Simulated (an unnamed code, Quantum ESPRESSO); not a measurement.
## GaN (111), zinc blende: a film clamped to its substrate

A thin film takes the in-plane lattice of its substrate and is free along the normal. How do the free axis and the stress follow the misfit? The strained cell has c along the film normal; unstrained it is a = 3.1807 Å, b = 3.1807 Å, c = 7.7911 Å, α = 90.00°, β = 90.00°, γ = 120.00°, with 6 atoms.

Calculated with the unnamed code, PBEsol, PAW files of the set soft_1, cutoff 600 eV, Fermi–Dirac smearing 0.02 eV, k-mesh 10×10×4, no spin polarisation, no spin-orbit coupling.

Relaxed positions at 0 %:

```
atom       x       y       z
  Ga  0.0000  0.0000  0.0000
  Ga  0.3333  0.6667  0.3333
  Ga  0.6667  0.3333  0.6667
   N  0.0000  0.0000  0.7500
   N  0.3333  0.6667  0.0833
   N  0.6667  0.3333  0.4167
```

| ε∥ (%) | a (Å) | c (Å) | ε⊥ (%) | σ (GPa, tension positive) |
| --- | --- | --- | --- | --- |
| −3 | 3.0853 | 7.9003 | 1.401 | −14.59 |
| −2 | 3.1171 | 7.8628 | 0.921 | −9.41 |
| 0 | 3.1807 | 7.7911 | 0.000 | 0.00 |
| 1 | 3.2125 | 7.7569 | −0.439 | 4.22 |
| 2 | 3.2443 | 7.7241 | −0.860 | 8.12 |
| 3 | 3.2761 | 7.6924 | −1.268 | 11.70 |

**Question.** A film of this kind shows the reflection with d = c/3 at 2θ = 34.347° (Cu Kα1, λ = 1.5406 Å). What are its in-plane strain and stress?

Least squares with y = y0 + y1 ε + y2 ε² (ε in %) gives ε⊥ = 0.000 + (−0.4450) ε + (0.0074) ε² and σ = 0.00 + (4.382) ε + (−0.160) ε² GPa. The linear terms put the ratio of free to applied strain at −0.445 and the biaxial modulus at 438 GPa.

Bragg's law gives c = 3λ/(2 sin θ) = 7.8265 Å, so ε⊥ = 0.454 %. Solving the quadratic for the root near zero gives ε∥ = −1.00 % and σ = −4.56 GPa. The run was made at −1 % and its stress is −4.55 GPa.

The negative ε² term means that the crystal stiffens in compression and softens in tension.

The same fit over all rows at other levels or in other programs gives the strain ratio = −0.449 with PBEsol (Quantum ESPRESSO, PseudoDojo) and −0.450 with PBEsol (Quantum ESPRESSO, GBRV).

Measured cost of this study's runs, whether or not they are used above (PBEsol, GaN), on shared hosts:

| program | run | atoms | k-mesh | cutoff | hardware | runs | wall time |
| --- | --- | --- | --- | --- | --- | --- | --- |
| unnamed code | cell relaxation | 2 | 11×11×11 | 600 eV | 8 threads of Arm Neoverse V1 | 1 | 3.2 s |
| unnamed code | cell relaxation and bands | 6 | 10×10×4 | 600 eV | 8 threads of Arm Neoverse V1 | 7 | 12 to 19 s each |

[Logs are printed without paths, hosts, clocks, repeated set-up lines and the standing remarks that a program may print on its own settings, such as how far it seeks lower states.]

[This study's Quantum ESPRESSO runs used version 7.5.]
